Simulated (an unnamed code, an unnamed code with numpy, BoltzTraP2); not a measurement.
# Band extrema and thermoelectric coefficients of NaTlF2 (invented, CuAu-ordered zincblende type), part 3 of 3

How do electrons and holes move in NaTlF2 (invented, CuAu-ordered zincblende type)? Find the band edges, their curvature and the transport coefficients against doping.

unnamed code; DFT LDA, scalar-relativistic, plane waves, PAW.

So far, gap on the ground-state mesh (eV): step 2 (a first look on a coarse mesh) 1.58; step 3 (rough relaxation) 2.32; step 4 (relaxation) 2.19; step 5 (tight relaxation) 2.16; step 7 (effective masses) 2.16.

### Step 9. BoltzTraP2

BoltzTraP2 reads the same dense bands, as an independent check.

This step: DFT LDA, scalar-relativistic, plane waves, PAW; rigid bands, constant relaxation time (BoltzTraP2 26.3.1).

Started as:

```sh
$ btp2 -vv -n 2 interpolate -m 5 -e -0.11 -E 0.11 boltztrap.boltztrap
$ btp2 -vv -n 2 integrate interpolation.bt2 200:900:200
```

Elapsed: 4.1 s, on 2 threads of Arm Neoverse V2, shared host; peak memory 0.49 GiB.

Resolved: 1.6 or more steps of the interpolation mesh to the thermal or Fermi wavevector, and some 400 points in the thermal shell; interpolated between the rows of .condtens and .halltens to the stated doping; y agrees with x. Transport, by row, the first 40 of 48 rows:

```
T (K)  doping (cm^-3, + holes)  mu - E_VBM (eV)  S x (uV/K)  S z (uV/K)  sigma/tau x (1/(Ω m s))  sigma/tau z (1/(Ω m s))  kappa_e/tau x (W/(m K s))  kappa_e/tau z (W/(m K s))  R_H xyz, B along z (cm³/C)  resolved by the mesh
  200                 -1.00e21            2.359       -28.4       -11.9                  5.58e19                  5.48e18                    2.69e14                    2.44e13                    -0.00359                    no
  200                 -3.00e20            2.255       -70.3       -64.2                  1.60e19                  2.56e18                    8.43e13                    1.04e13                     -0.0128                    no
  200                 -1.00e20            2.204      -140.6      -129.5                  5.94e18                  9.36e17                    2.13e13                    3.60e12                     -0.0326                    no
  200                 -3.00e19             2.17      -231.2      -220.4                  1.68e18                  2.86e17                    6.85e12                    1.03e12                      -0.119                    no
  200                 -1.00e19            2.147      -312.9      -311.9                  5.69e17                  9.52e16                    2.42e12                    3.31e11                      -0.351                    no
  200                 -1.00e18            2.105      -503.8      -509.1                  5.82e16                  9.49e15                    2.49e11                    3.24e10                       -3.41                    no
  200                  1.00e18           0.0561       494.3       474.3                  3.16e16                  5.47e15                    1.23e11                    1.78e10                        6.45                   yes
  200                  1.00e19           0.0142       299.1       279.8                  3.17e17                  5.37e16                    1.25e12                    1.77e11                       0.642                   yes
  200                  3.00e19          -0.0096       211.1       192.2                  9.50e17                  1.56e17                    3.86e12                    5.20e11                       0.213                   yes
  200                  1.00e20          -0.0452       128.5       105.4                  3.12e18                  4.68e17                    1.36e13                    1.63e12                      0.0633                    no
  200                  3.00e20          -0.0972        76.9        34.9                  9.01e18                  1.01e18                    4.01e13                    3.74e12                      0.0209                    no
  200                  1.00e21          -0.2016        32.3        -6.6                  2.66e19                  1.11e18                    1.25e14                    5.33e12                     0.00619                   yes
  400                 -1.00e21            2.354       -73.5       -36.5                  5.57e19                  5.12e18                    5.02e14                    4.32e13                    -0.00359                    no
  400                 -3.00e20            2.243      -141.5      -110.5                  1.68e19                  2.28e18                    1.46e14                    1.51e13                     -0.0119                    no
  400                 -1.00e20            2.181      -217.7      -194.9                  5.69e18                  8.38e17                    4.61e13                    5.17e12                     -0.0349                   yes
  400                 -3.00e19            2.131      -315.3      -294.5                  1.71e18                  2.59e17                    1.34e13                    1.55e12                      -0.116                   yes
  400                 -1.00e19             2.09      -407.9        -388                  5.70e17                  8.70e16                    4.45e12                    5.14e11                      -0.348                   yes
  400                 -1.00e18             2.01      -605.2      -585.9                  5.70e16                  8.73e15                    4.43e11                    5.13e10                       -3.48                   yes
  400                  1.00e18           0.1499       593.7       548.9                  3.05e16                  4.12e15                    2.29e11                    1.82e10                        6.35                   yes
  400                  1.00e19           0.0692       396.5       351.2                  3.04e17                  4.07e16                    2.30e12                    1.80e11                       0.635                   yes
  400                  3.00e19           0.0284       304.4       257.8                  9.10e17                  1.19e17                    6.91e12                    5.32e11                       0.211                   yes
  400                  1.00e20          -0.0228         209       157.9                  2.99e18                  3.58e17                    2.31e13                    1.66e12                      0.0632                   yes
  400                  3.00e20          -0.0851       132.3        70.7                  8.68e18                  8.04e17                    6.80e13                    4.24e12                      0.0209                   yes
  400                  1.00e21          -0.1986        60.8        -4.7                  2.60e19                  1.08e18                    2.18e14                    8.43e12                     0.00618                   yes
  600                 -1.00e21            2.346      -105.1       -67.6                  5.55e19                  4.84e18                    6.90e14                    6.34e13                    -0.00358                   yes
  600                 -3.00e20            2.224      -185.7        -146                  1.69e19                  2.00e18                    2.01e14                    1.89e13                     -0.0118                    no
  600                 -1.00e20            2.148      -270.6      -234.5                  5.64e18                  7.32e17                    6.59e13                    6.28e12                     -0.0353                   yes
  600                 -3.00e19            2.078      -370.7      -336.2                  1.70e18                  2.26e17                    1.96e13                    1.88e12                      -0.117                   yes
  600                 -1.00e19            2.019      -464.2      -430.2                  5.66e17                  7.61e16                    6.50e12                    6.26e11                      -0.352                   yes
  600                 -1.00e18            1.899      -662.1      -628.3                  5.66e16                  7.63e15                    6.48e11                    6.23e10                       -3.51                   yes
  600                  1.00e18           0.2594       647.5       585.5                  2.90e16                  3.05e15                    2.96e11                    1.55e10                        6.33                   yes
  600                  1.00e19           0.1393       449.6       387.2                  2.90e17                  3.02e16                    2.97e12                    1.54e11                       0.633                   yes
  600                  3.00e19           0.0803       356.1       292.9                  8.67e17                  8.83e16                    8.90e12                    4.56e11                       0.211                   yes
  600                  1.00e20           0.0106       256.2       190.2                  2.86e18                  2.70e17                    2.96e13                    1.46e12                      0.0631                   yes
  600                  3.00e20          -0.0661       170.3        98.1                  8.33e18                  6.39e17                    8.77e13                    3.92e12                      0.0209                   yes
  600                  1.00e21          -0.1921        85.9         6.4                  2.52e19                  9.98e17                    2.90e14                    9.11e12                      0.0062                   yes
  800                 -1.00e21            2.335      -129.9      -100.4                  5.51e19                  4.66e18                    8.65e14                    8.70e13                    -0.00358                   yes
  800                 -3.00e20            2.198      -218.3      -178.6                  1.68e19                  1.79e18                    2.52e14                    2.46e13                     -0.0119                   yes
  800                 -1.00e20            2.106      -307.1      -267.6                  5.60e18                  6.44e17                    8.32e13                    8.03e12                     -0.0355                   yes
  800                 -3.00e19            2.017      -408.6      -369.5                  1.68e18                  1.99e17                    2.49e13                    2.39e12                      -0.118                   yes
```

Where its mesh resolves the carriers it lies within 1 µV/K of the own sums, in the mean over directions.

### Step 10. Transport again, with the gap or the interpolation changed

Another number of star functions tests whether the interpolation has settled.

This step: DFT LDA, scalar-relativistic, plane waves, PAW (unnamed code with numpy post-processing).

Mean of the diagonal. The Seebeck coefficient by n-type doping:

```
n-type doping (cm^-3)  300 K (μV/K)  600 K (μV/K)  900 K (μV/K)
               1.0e17          -760          -849          -902
               1.0e18          -562          -651          -703
               3.0e18          -467          -556          -609
               1.0e19          -365          -453          -505
               3.0e19          -273          -359          -411
               1.0e20          -178          -259          -309
               3.0e20          -104          -172          -219
               1.0e21         -47.3         -92.8          -133
```

Mean of the diagonal. Table of Seebeck coefficient by p-type doping:

```
p-type doping (cm^-3)  300 K (μV/K)  600 K (μV/K)  900 K (μV/K)
               1.0e17           741           825           868
               1.0e18           543           627           670
               3.0e18           449           532           575
               1.0e19           346           429           472
               3.0e19           255           335           377
               1.0e20           162           234           274
               3.0e20            89           146           183
               1.0e21            28          59.2          87.5
```

Settings: bands on 16×16×10 points, 3937 star functions (12 a point), sums on 121×121×77; no shift of the gap.

For p-type 1e18 cm⁻³ at 900 K the Seebeck coefficient goes from 670 to 670 µV/K.

### Step 11. Outcome

```yaml
gap: 2.164 eV, indirect
valence_band_maximum: A
conduction_band_minimum: X
electron_masses_m: 0.294, 1.48, 2.67
electron_valleys: 2
hole_masses_m: 0.823, 0.823, 4.12
seebeck_coefficient_at_300_k_n_type_1e19_cm_minus3_x_y_z: -369, -369, -355 µV/K
seebeck_coefficient_at_300_k_p_type_1e19_cm_minus3_x_y_z: 357, 357, 325 µV/K
```

NaTlF2 (invented, CuAu-ordered zincblende type) has an indirect gap of 2.16 eV at this level, from A to X, with conductivity masses of 0.67 mₑ (from the curvature) for electrons and 1.1 mₑ for holes. The conduction valley is strongly anisotropic: its heaviest mass is 9.1 times its lightest. At 1e20 cm⁻³ and 300 K the power factor over τ is larger for electrons, by a factor of 2.1; equal relaxation times are assumed, which favours heavy bands. BoltzTraP2 and the finer own interpolation differ by 0 µV/K in the median over 11 shared points, 0 at most. Between 1e17 and 1e18 cm⁻³ the Seebeck coefficient of holes falls by 198 µV/K, the (k/e) ln 10 = 198 µV/K a decade of a non-degenerate gas. Semilocal functionals usually give gaps that are too small, and light masses that are too light along with them. Spin–orbit coupling is left out, which can shift and split bands of the heavier elements. The structure was built on a prototype and is not known to exist; its stability against other structures was not tested. Heavy hole masses rest on level differences of a few meV, which the changing plane-wave count disturbs at this cutoff; they can be off by a quarter.

[Launcher and loader lines and one remark on files are left out of these logs.]

[Logs are printed without paths, hosts, clocks, repeated set-up lines and the standing remarks that a program may print on its own settings, such as how far it seeks lower states.]

[Hosts, paths, dates, database ids (printed as entryN), source tags and the programs' standing remarks are cut or masked in the printed files.]
